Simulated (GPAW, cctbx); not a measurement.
## Bonding in Mn2SbP as X-rays see it

Question: by how much does bonding change the X-ray structure factors of Mn2SbP, how firmly does DFT give the change, and what does a routine refinement make of it?

The start was made by putting kin elements into a known structure type; the compound need not exist, or be stable, in this form. All numbers below are calculated.

## 1. Find the equilibrium geometry

The density hangs on the geometry, so cell and atoms are relaxed first, with the symmetry held. The cutoff is set higher than for the density because stress converges slowly with plane waves.

Settings: GPAW 26.7.0, PBE, 570 eV, 6×6×3 k-points (along the axes of the calculation cell), Fermi–Dirac width 0.1 eV, spin-polarised, BFGS to 0.03 eV/Å.

```text
cell
1.0
     3.903000000    0.000000000    0.000000000
    -1.951500000    3.380097151    0.000000000
     0.000000000    0.000000000    5.838000000
Sb Mn P
1 2 1
Direct
0.000000000 0.000000000 0.000000000
0.666666667 0.333333333 0.262900000
0.666666667 0.333333333 0.737100000
0.333333333 0.666666667 0.500000000
```

```console
$ OMP_NUM_THREADS=1 mpirun -n 4 gpaw python run.py > gpaw.log
```

```text
BFGS:    0      -29.309580        0.876944
BFGS:    1      -29.353381        0.836226
BFGS:    2      -29.679942        0.646095
BFGS:    3      -29.700011        0.647814
...
BFGS:    9      -29.808959        0.326502
BFGS:   10      -29.816572        0.116932
BFGS:   11      -29.817508        0.020584
cell  3.5352 3.5352 5.9709  90.00 90.00 120.00
volume 64.625 A^3, largest force 0.020 eV/A, largest stress 0.03 GPa
```

The cell moved far, while the k-mesh and basis were chosen for the start, so the final shape may be somewhat biased.

After 11 steps the volume has changed by -16.1 % and the energy by -0.508 eV; the largest stress left is 0.03 GPa. It took 2 min on 4 cores of Intel(R) Xeon(R) Platinum 8488C (Sapphire Rapids) (shared host), peak memory 1 GiB.

Relaxed structure: P-6m2 (no. 187), a = 3.5352 Å, b = 3.5352 Å, c = 5.9709 Å, α = 90.00°, β = 90.00°, γ = 120.00°.

```csv
atom,mult.,x,y,z
Sb1,1,0,0,0
Mn1,2,2/3,1/3,0.2889
P1,1,1/3,2/3,1/2
```

## 2. Density and charge transfer

X-rays see the whole electron density, so the PAW density is rebuilt with its core regions. Subtracting spherical free atoms from the same code cancels the cores and leaves the deformation density Δρ, the part due to bonding.

Settings: PBE, 450 eV, 8×8×4 k-points (along the axes of the calculation cell), Fermi–Dirac width 0.1 eV, spin-polarised; primitive cell of 4 atoms.

```console
$ OMP_NUM_THREADS=1 mpirun -n 4 gpaw python run.py > gpaw.log
```

```text
|iter:   1|       0s |  -29.676532 | +0.44 |       |  +8.0123|
|iter:   2|       1s |  -29.533488 | -1.43 | -1.04 |  +7.8941|
|iter:   3|       3s |  -29.461808 | -1.84 | -1.10 |  +7.1233|
...
|iter:   9|      10s |  -29.713721c| -5.77 | -3.30 |  +4.8131|
|iter:  10|      11s |  -29.713709c| -6.62 | -3.69 |  +4.8154|
|iter:  11|      12s |  -29.713706c| -7.47c| -4.38c|  +4.8155|
```

```text
grid (36, 36, 60)  electrons 116.000  moved by bonding 0.698 e
deformation density beyond 0.5 A of the nuclei: max 0.276, min -0.146 e/A^3
atom        x       y       z   Voronoi charge  moment
Sb1    0.0000  0.0000  0.0000      0.142      -0.09
Mn2    0.6667  0.3333  0.2889     -0.077       2.44
Mn3    0.6667  0.3333  0.7111     -0.077       2.44
P 4    0.3333  0.6667  0.5000      0.012      -0.09
mean inner potential of superposed free atoms 22.805 V
total magnetic moment 4.815 muB
```

Deformation density in a plane through the shortest contact of the Mn atom at the origin, in 0.01 e/Å³ (clipped at ±99); x from -1.6 to 4.0 Å, y from 2.4 down to -2.4 Å:

```text
  5   8   1   .   .  -7  -4  -1  -1  -2  -1  -1   1   3   3   1
  3   4  -2  -6   .  -4  -2  -1  -2  -2  -2  -1  -1   0  -1   0
  0   1   0   1   5   5   2  -1  -2  -2  -2  -1   0  -1  -1   0
  0   0   1   5   8   6   2   0  -1  -1  -1   0   2   2  -1  -2
  1   0   0   0   0   0   0   1   2   0  -4  -3   3   4   2  -1
  1   1  -2   7   .   6   0   4   6   1  -6   .  -3   1   1  -1
  3   4  -1 -14   .   .  -3   5   8   0   .   .  -7  -4  -1  -2
  2   3   0   7   .   6   1   3   4  -2  -6   .  -4  -2  -1  -2
  0   1   0  -1  -1  -2  -1   0   1   0   1   5   5   2  -1  -2
 -1   0   1   2   4   3   1   0   0   1   5   8   6   2   0  -1
 -2  -1   0   1   3   2   1   1   0   0   0   0   0   0   2   2
 -2  -3  -4  -3  -2  -3  -1   1   1  -2   7   .   7   0   4   6
 -2  -3  -5  -3   .  -3  -2   3   4  -1 -16   .   .  -2   5   8
```

Atoms in or within 0.15 Å of the plane: Mn (0.0, 0.0), Mn (2.6, -2.4), P (-0.2, 2.4), P (2.4, 0.0) Å. Dots mark points within about 0.45 Å of a nucleus; large values next to them are atomic features.

Mn gains most (-0.08 e) and Sb loses most (+0.14 e), which isn't the order of electronegativity: valence and coordination count too, and Voronoi cells cut space at the midplane whatever the atoms' sizes. Such charges fall far short of formal ones, since overlapping free atoms already put density on their neighbours. Along the shortest contact from the Mn atom at the map's origin, Mn–P at 2.40 Å, Δρ is +0.08 e/Å³ at the midpoint and highest, +0.08, 1.32 Å from Mn (points within 0.5 Å of a nucleus left out): a modest build-up. At the midpoints of other shortest contacts it is +0.06 (Mn–Mn, 2.52 Å) and +0.04 (Sb–Mn, 2.67 Å) e/Å³. Point values carry grid noise of about 0.01 e/Å³. The cell's moment is 4.82 μB; the largest inside an atomic sphere is 2.44 μB. The run needed 11 iterations, 21 s.

## 3. From the density to structure factors

The Fourier components of Δρ, added to those of the free atoms, give the static X-ray structure factors; the Mott–Bethe relation turns them into the Fourier components V of the potential that fast electrons feel.

```text
static structure factors of the conventional cell: F in electrons, V (Mott-Bethe) in volts
   h  k  l      d  |F| table  |F| free   |F| DFT   change   |V| free  |V| DFT  change %
   0  0  1  5.9709    23.366    23.353    23.191   -0.162     1.362    1.772     30.1
   1  0  0  3.0616    30.722    30.676    30.758    0.082     3.417    3.294     -3.6
   0  0  2  2.9855    18.538    18.656    18.541   -0.114     2.029    2.101      3.6
   1  0  1  2.7243    52.066    52.077    52.166    0.090     6.615    6.568     -0.7
   1  0  2  2.1374    61.402    61.251    61.123   -0.128     7.183    7.226      0.6
   0  0  3  1.9903    51.924    51.783    51.627   -0.156     4.974    5.017      0.9
   1  1  0  1.7676    77.825    77.666    77.562   -0.104     8.495    8.518      0.3
   1  1  1  1.6949    19.327    19.345    19.381    0.036     0.926    0.919     -0.8
   1  0  3  1.6687    38.956    38.932    38.840   -0.092     4.056    4.075      0.5
   2  0  0  1.5308    24.068    24.022    24.099    0.077     2.007    2.001     -0.3
   1  1  2  1.5210    15.900    15.964    15.910   -0.053     0.968    0.977      0.9
   0  0  4  1.4927    58.421    58.348    58.266   -0.082     5.621    5.634      0.2
   2  0  1  1.4828    41.283    41.251    41.111   -0.140     3.644    3.666      0.6
   2  0  2  1.3622    49.297    49.238    49.357    0.119     4.496    4.481     -0.3
```

The largest X-ray change is -0.16 e on 001, 0.7 % of |F|. For electrons V goes as (Z − F)/g², so a change of F counts against Z − F, which is small at low angle and wherever the atoms' terms cancel: |V| of 001 moves by +30.1 % (1.36 to 1.77 V) against -0.7 % in |F|. The last three rows still change by up to 0.14 e; the table stops while the angles are still low. The tabulated Hartree–Fock atoms differ from the free DFT atoms by up to 0.16 e, so the choice of reference atom matters too.

## 4. Which functional?

The same geometry is run with other functionals, to see whether the bonding signal is larger than the spread between approximations. Free atoms are LDA for LDA and PBE otherwise; meta-GGAs and hybrids keep PBE cores. Any other changed setting is in the row's label.

| run | ΔF 001 (e) | ΔF 003 (e) | ΔF 102 (e) | q(Mn) (e) | moved (e) | time |
| --- | --- | --- | --- | --- | --- | --- |
| PBE | -0.162 | -0.156 | -0.128 | -0.077 | 0.698 | 21 s |
| LDA | -0.165 | -0.140 | -0.120 | -0.091 | 0.698 | 20 s |
| r2SCAN | -0.146 | -0.174 | -0.130 | -0.017 | 0.734 | 50 s |
| PBE 150 eV (unsound) | -0.159 | -0.283 | -0.231 | -0.084 | 0.922 | 10 s |

At the base's settings ΔF(001) spans -0.165 to -0.146 e, a spread of 12 % of the PBE value; over the three listed reflections the spread is at most 22 %, so sign and size hold across the functionals. The magnetic state differs between the runs (cell moments PBE 4.82, LDA 4.53, r2SCAN 5.94 μB), and that enters the spread. The run marked unsound (cutoff far too low) misses ΔF(001) by 0.003 e. Times are from shared hosts.

## 5. What a spherical-atom refinement makes of it

Routine crystallography fits spherical atoms. To see the bias, intensities are simulated from tabulated atoms plus the DFT change ΔF, so that bonding alone can misfit (2960 reflections of the full sphere, merged to the counts below, to 0.45 Å, 1.5 % proportional noise plus counting noise, assumed isotropic U as listed, Δρ smeared by the mean U) and refined with cctbx over different ranges.

| range | data | R1 | GooF | U Sb1 (true 0.007) | U Mn1 (true 0.0091) | U P1 (true 0.0106) | largest shift (Å) | Δρ max, min (e/Å³) |
| --- | --- | --- | --- | --- | --- | --- | --- | --- |
| all data | 337 | 0.0040 | 0.99 | 0.0070 | 0.0091 | 0.0106 | 0.0002 | 0.19, -0.21 |
| low resolution, d > 0.84 | 67 | 0.0035 | 1.05 | 0.0069 | 0.0090 | 0.0105 | 0.0005 | 0.11, -0.11 |
| high order, d < 0.75 | 249 | 0.0043 | 0.97 | 0.0070 | 0.0091 | 0.0107 | 0.0002 | 0.13, -0.11 |
| occupancies free, d > 0.7 | 104 | 0.0036 | 1.04 | 0.0070 | 0.0092 | 0.0105 | 0.0003 | 0.16, -0.17 |

With all data GooF is 0.99, so at this noise the bonding hardly shows; the top residual peak, near noise level, lies 1.21 Å from Mn and 1.46 Å from Sb, between them. No U is off by more than 3 s.u. at low resolution. With Sb1 held at 1 and the scale free, the other occupancies refine to Mn1 1.003(0.002) and P1 0.998(0.005), within three s.u. of full.

## 6. Answer

Bonding moves 0.70 e in the primitive cell of Mn2SbP and changes the structure factors of the conventional cell in the table above by at most 0.16 e (001, 0.7 %). The shortest bond, Mn–P, has Δρ = +0.08 e/Å³ at its midpoint. At the base's settings ΔF(001) spans -0.165 to -0.146 e, a spread of 12 % of the PBE value; over the three listed reflections the spread is at most 22 %, so sign and size hold across the functionals. With all data GooF is 0.99, so at this noise the bonding hardly shows. Limits: static density, frozen cores, no spin–orbit coupling; a ferromagnetic start is the only order tried, and the real ground state may be antiferromagnetic or insulating.

[Outputs are excerpts: Python notices, other lines and further rows are left out; steps that failed or that the build refused (PBEsol, TPSS) are not shown.]

[Logs are printed without paths, hosts, clocks, repeated set-up lines and the standing remarks that a program may print on its own settings, such as how far it seeks lower states.]
